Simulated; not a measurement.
# GaN (F-43m): Se_N, q = −1, part 2 of 2

One charge state (−1) of a substitutional impurity in GaN (F-43m), run in a cell of 54 host atoms with 1 N taken out and 1 Se put in.

Plane-wave PAW DFT, r2SCAN; relaxation and single points of a defect supercell at fixed charge in a uniform background.

So far: The structure; Relaxing the atoms, r2SCAN.

**3. Levels and charges at this geometry**

Level of this step: plane-wave PAW DFT, r2SCAN; single point of a charged defect supercell on the structure relaxed with r2SCAN; PAW set soft_1.

This run also reports how far each state near the gap is spread.

Input file qm1.point/input.yaml:

```yaml
crystal:
  checkpoint: "../qm1.relax.run"
  host: checkpoint
total_charge: -1
basis:
  ecutwfc: 500
  xc_grid: 2
hamiltonian:
  xc: r2scan
  pseudopotentials: { kind: paw, paw: { folder: soft_1 } }
kpoints:
  mp_grid: { grid: [2, 2, 2], shift: [0.5, 0.5, 0.5] }
scf:
  occupations: { method: fixed }
  max_iter: 60
output:
  forces: true
  eigenvalues: true
  charged_corrections:
    epsilon: 6.0
    static_epsilon: 10.56
    defect_position: [0.416667, 0.416667, 0.416667]
  eigenstates: { localisation: true }
  populations: true
  band_densities: [{ bands: [v1, v1] }, { bands: [c1, c1] }]
  write_density: true
  write_potential: true
  volumetric_format: npy
checkpoint:
  read: "../qm1.relax.run"
  write: "../qm1.point.run"
  compress: false
  write_wavefunctions: false
  write_every: 100000
```

Started as:

```console
$ dft run input.yaml --threads 8 --pin off --max-ram 15073MiB --backend cpu --events-out ev --progress --plain --runs-dir out
```

Numbers of over 12 decimals in the logs are rounded to 6 here.

The program printed:

```text
[...]
crystal.checkpoint: the structure is that of <dir>, a `relax` run, at its step 5: its result, under r2scan at a charge of -1 e; 54 atoms read, 0 with a starting moment; crystal.structure_sha256 for this input is
[...]
Crystal: 54 atoms, lattice volume = 614.353 Å³
Basis set: ecut = 500 eV, 15593 PW (Γ), exchange–correlation on 144×144×144 points (8 copies of the dense FFT grid, shifted against one another)
Bands: 303, of which v1, the nominal top of the filled ones, is band 249 counted from 1 (248 counted from 0)
Symmetry: 1 space group operations
[...]
k-points: 4 of 8 (time reversal used)
[...]
Stability of the state it starts from, as read at its close in the unpolarized treatment: not read negative (Ritz values of 1 − χ₀K, real part plus size of imaginary part, from 1.2 to 1.6, by its mixing steps under no symmetry)
[...]
SCF iter   1: F=—  HF=-117837.835305 eV  |F-HF|=—  |Δ(HF+E_count)|=         —  Δρ=1.21e-6  dr2=9.71e-9  dr2_τ=5.39e-10  ethr=6.16e-12  ⟨swp⟩=3.0  Hψ=2991  notcnv=0
[...]
SCF iter   2: F=-117837.835305 eV  HF=-117837.835305 eV  |F-HF|=1.96e-9  |Δ(HF+E_count)|=   3.06e-9  Δρ=7.93e-7  dr2=4.37e-9  dr2_τ=7.26e-11  ethr=1.95e-12  ⟨swp⟩=6.0  Hψ=6115  notcnv=0
SCF 1 converged in 2 iterations: F = -117837.835305 eV  dr2 = 4.37e-9
[...]
SCF converged after 2 iterations
Free energy (F): -117837.835305 eV
[...]
Internal energy: -117837.835305 eV  (E = F + TS)
E sigma→0 (E₀):  -117837.835305 eV
Fermi energy:    13.396978 eV
[...]
--- Forces (eV/Å), atoms counted from 1 ---
  atom   1  Ga    -0.00174527     0.00221173    -0.00281673
  atom   2  N      0.00352324     0.00043810    -0.00151336
  [... 19 atoms left out ...]
  atom  22  N      0.00149022     0.01109716     0.00502482
  [... 1 atom left out ...]
  atom  24  N      0.00018535    -0.00467174     0.00358675
  [... 2 atoms left out ...]
  atom  27  Ga    -0.01130444    -0.01409479    -0.00966843
  atom  28  Se     0.01112623    -0.00085655     0.01260550
  atom  29  Ga    -0.00133107     0.00173552    -0.00445259
  [... 3 atoms left out ...]
  atom  33  Ga    -0.01607599     0.01095833    -0.01713342
  [... 6 atoms left out ...]
  atom  40  N      0.00422047    -0.00352049     0.00115843
  [... 3 atoms left out ...]
  atom  44  N      0.00418006     0.00586817    -0.00424495
  atom  45  Ga     0.00110614    -0.00483430     0.00125774
  atom  46  N      0.00072283    -0.00519144    -0.00475786
  [... 8 atoms left out ...]
  max |Σ_I F_I| component: 3.34e-3 eV/Å
--- Charged-cell corrections in eV (Makov–Payne, q = -1.000 e, ε = 6.000 of the electrons, 10.560 with the ions) ---
[...]
E_corr1          = +0.407697  (monopole, q²α_M/2εL)
  F Makov-Payne    = n/a  (the rows are of the electrons' constant alone; dft place-levels tells what screens the charge)
[...]
--- Band table (eV) ---
[...]
[... further k-points left out ...]
--- Löwdin populations: 54 sites ---
  site symbol       q [e]
     0     Ga     12.1889
     1      N      5.8209
  [... 19 atoms left out ...]
    21      N      5.8220
  [... 1 atom left out ...]
    23      N      5.8221
  [... 2 atoms left out ...]
    26     Ga     12.3303
    27     Se     15.9965
    28     Ga     12.3221
  [... 3 atoms left out ...]
    32     Ga     12.3248
  [... 6 atoms left out ...]
    39      N      5.8222
  [... 3 atoms left out ...]
    43      N      5.8224
    44     Ga     12.3232
    45      N      5.8206
  [... 8 atoms left out ...]
  spilling = 0.001795 (of n_electrons = 498.000000)
--- Band densities, each state counted as filled ---
  window                                       electrons  max residual (eV)  cut levels
  bands: [v1, v1]                               2.000000             1.0e-9           0
  bands: [c1, c1]                               2.000000             2.4e-5           0
```

It took 30 s on 8 threads of Intel Xeon Platinum 8259CL at 2.50GHz (Skylake/Cascade Lake), shared host; peak memory 4.6 GiB; 3.7 min of CPU time.

From eigenstates.tsv, first k-point; energies on the run's zero. The participation number counts the atoms that a state is spread over, of 54; bands count from 0.

```csv
spin,band,energy (eV),occupation,participation,largest share on,share
both,243,9.076,2.00,15.0,Se28,0.17
both,244,9.314,2.00,28.3,Se28,0.09
both,245,9.316,2.00,28.1,Se28,0.09
both,246,9.749,2.00,29.9,Se28,0.08
both,247,9.750,2.00,29.7,Se28,0.08
both,248,12.519,2.00,52.2,N2,0.03
both,249,13.861,0.00,36.4,Ga27,0.09
both,250,14.056,0.00,33.1,Ga33,0.09
both,251,14.073,0.00,33.5,Ga29,0.08
both,252,14.273,0.00,45.5,Ga27,0.06
both,253,14.649,0.00,42.2,Ga47,0.05
```

Under r2SCAN at the first k-point of a 2×2×2 shifted mesh, the highest filled state is spread over 52 of 54 atoms, and the lowest empty one, 1.34 eV above it, is spread over 36 of 54 atoms.

Valence electrons by atom (Löwdin), nearest atoms first, with the excess over far atoms of the same element, which can also hold differences between inequivalent host sites (the log counts sites from 0):

```
atom  distance from the centre (Å)  electrons  excess
Se28                          0.01     15.996       -
Ga45                          2.31     12.323   0.123
Ga29                          2.31     12.322   0.122
Ga27                          2.32     12.330   0.130
Ga33                          2.33     12.325   0.124
 N40                          3.22      5.822   0.002
 N22                          3.22      5.822   0.002
 N46                          3.23      5.821   0.000
```

Smooth density of the highest filled band in the ac plane at fractional y = 0.417, through the centre, with atoms of N and Se within 0.45 Å of it.

Ten even steps from '_' (-0.001 Å⁻³) to '@' (0.055 Å⁻³), each cell a mean:
```
________________________________......________________
______________________________________________________
______________________________________________________
__________..__________________________________________
..----..____..____..--::____________::==--..__________
..--##++..________..**++::__________..****==..________
__..==++::__________::++--..__________::++**::________
______....____________....______....____..::..____....
..______________________________......____________....
....____________________________......______________..
______________________________________________________
______________________________________________________
__......____________________________......____________
..--**==..__________________________..==++::__________
__--####::____________________________--**++..________
____..::..______________________________..::..________
______________________________________________________
____________..________________________________________
__________....____________________________....________
....______....______..________________________________
::**++..__________::++--..__________..====..__________
..**@@##..________::##%%--__________..==##++..________
__--**%%--__________--==::..____..____..--==::________
____..::..____________....______....______....________
```
Columns run along a (9.5 Å), rows up along c (9.5 Å). Atoms in or near the plane, at fractional coordinates: N at (0.08, 0.08), N at (0.08, 0.42), N at (0.08, 0.75), N at (0.42, 0.08), Se at (0.42, 0.42), N at (0.42, 0.75), N at (0.75, 0.08), N at (0.75, 0.42), N at (0.75, 0.75).

Smooth density of the lowest empty band in the ac plane at fractional y = 0.417, through the centre, with atoms of N and Se within 0.45 Å of it.

Ten steps, logarithmic in the rise over the least value, from '0' (-0.22 × 1e-2 Å⁻³) to '9' (4.47 × 1e-2 Å⁻³), each cell a mean:
```
554444554444445555544444445
554445555444344555444444444
444455554444444444444444444
565445544665444444445444444
688645544798644444467644444
579854544699754444467854444
456654444466664444456654444
444444444444555555444444445
554444444444444555544444555
555444444444444555554444555
554444444444444455554444455
554444444554444444554444445
676444444555544444566544444
688754444540454444568864444
589964444454454444468985444
456764444445555444446775444
444444444444444444444444454
444455554444444444445545555
444556654444444444444555555
444455554454444444444455544
667545544787544444467544444
688754444799644444468864444
689764444588864554457875455
566654444456765555445665455
```
Columns run along a (9.5 Å), rows up along c (9.5 Å). Atoms in or near the plane, at fractional coordinates: N at (0.08, 0.08), N at (0.08, 0.42), N at (0.08, 0.75), N at (0.42, 0.08), Se at (0.42, 0.42), N at (0.42, 0.75), N at (0.75, 0.08), N at (0.75, 0.42), N at (0.75, 0.75).

Electrostatic potential energy in the ac plane at fractional y = 0.417, through the centre, with atoms of N and Se within 0.45 Å of it. With pseudopotentials it is smooth inside the atoms' cores, unlike the true potential.

Values in eV, 13 rows by 16 columns, each cell a mean:
```
  2   8  12   9   3   4   5  12  11   3   7   2  10  12   6   5
  3   8  13  13  10   4   6  13  14  12   6   4  11  14  13   8
-17 -21   6  10  10  -1 -27  -5  12  12   8 -22 -12  11  12  11
 -4 -29 -11   4   1   3 -20 -26   5   3   5 -13 -32  -2   4   4
  3   7  10   9   1   0   9   9   9   2   7   3   7   9   3   7
  2   8  13  13   9   5   8  13  13   9   4   3  11  14  11   5
 -8  -5  12  13   9  -5   0   1  12  14  10 -10  -1  13  13  12
-13 -36  -7  11   9  -3  11   6   1  10  10 -20 -35  -1   8   8
  3  -2   1   4   1   3  -1  -3  -2   5   1   2  -4   3   2   5
  2   7  12   8   1   1   9  10  11  10   2   0   6  12   8   3
  2   5  13  13  10   5   5  13  14  14  11   2   7  12  13  11
-15 -33  -2  11  10  -1 -32 -13  11  10   9 -25 -25   6  10  10
  2 -16 -11   5   2   3 -12 -22   4   2   3  -4 -23  -4   2   3
```
Columns run along a (9.5 Å; values clipped at the 3rd and 97th percentile), rows up along c (9.5 Å). Atoms in or near the plane, at fractional coordinates: N at (0.08, 0.08), N at (0.08, 0.42), N at (0.08, 0.75), N at (0.42, 0.08), Se at (0.42, 0.42), N at (0.42, 0.75), N at (0.75, 0.08), N at (0.75, 0.42), N at (0.75, 0.75).

**4. What came out**

| Item | Value |
| --- | --- |
| charge | −1 |
| total moment | none, the run has no spin polarisation |
| energy gained in the first finished relaxation of this state as set up | 8.08 eV, from the randomly displaced start |
| largest displacement from the ideal sites | 0.37 Å |
| neighbours of Se28 | Ga 2.31, Ga 2.32, Ga 2.32, Ga 2.32, N 3.22, N 3.22, N 3.23, N 3.23, N 3.23, N 3.23, N 3.23, N 3.23, N 3.23, N 3.23 Å |
| move of Se28 off its site | 0.01 Å |
| highest filled state at the first k-point | spread over 52 of 54 atoms |
| lowest empty state at the first k-point | 1.34 eV above it, spread over 36 of 54 atoms |

**Reading.** At charge −1 the cell relaxes by 8.08 eV from its start (a figure that depends in part on that start) in its first finished relaxation; after the last one (r2SCAN) atoms stand up to 0.37 Å from the ideal sites; at the first k-point the highest filled state is spread over 52 of 54 atoms and the lowest empty one lies 1.34 eV above it. The energy fell by 8.079 eV from the randomly displaced start; against the sites as typed, Ga33 ends farthest off, by 0.37 Å, once the mean shift is taken out. Limits: r2SCAN makes the gap too small and tends to spread out bound carriers.

[Logs are printed without paths, hosts, clocks, repeated set-up lines and the standing remarks that a program may print on its own settings, such as how far it seeks lower states.]

[Hosts, paths, dates, database ids (printed as entryN), source tags and the programs' standing remarks are cut or masked in the printed files.]

[A defect's name tells the site on which it was built; relaxed atoms can leave that site.]

[For some hosts the program warned that the k-mesh of the response run may be too coarse for force constants and the static dielectric constant; such warnings are not shown here.]
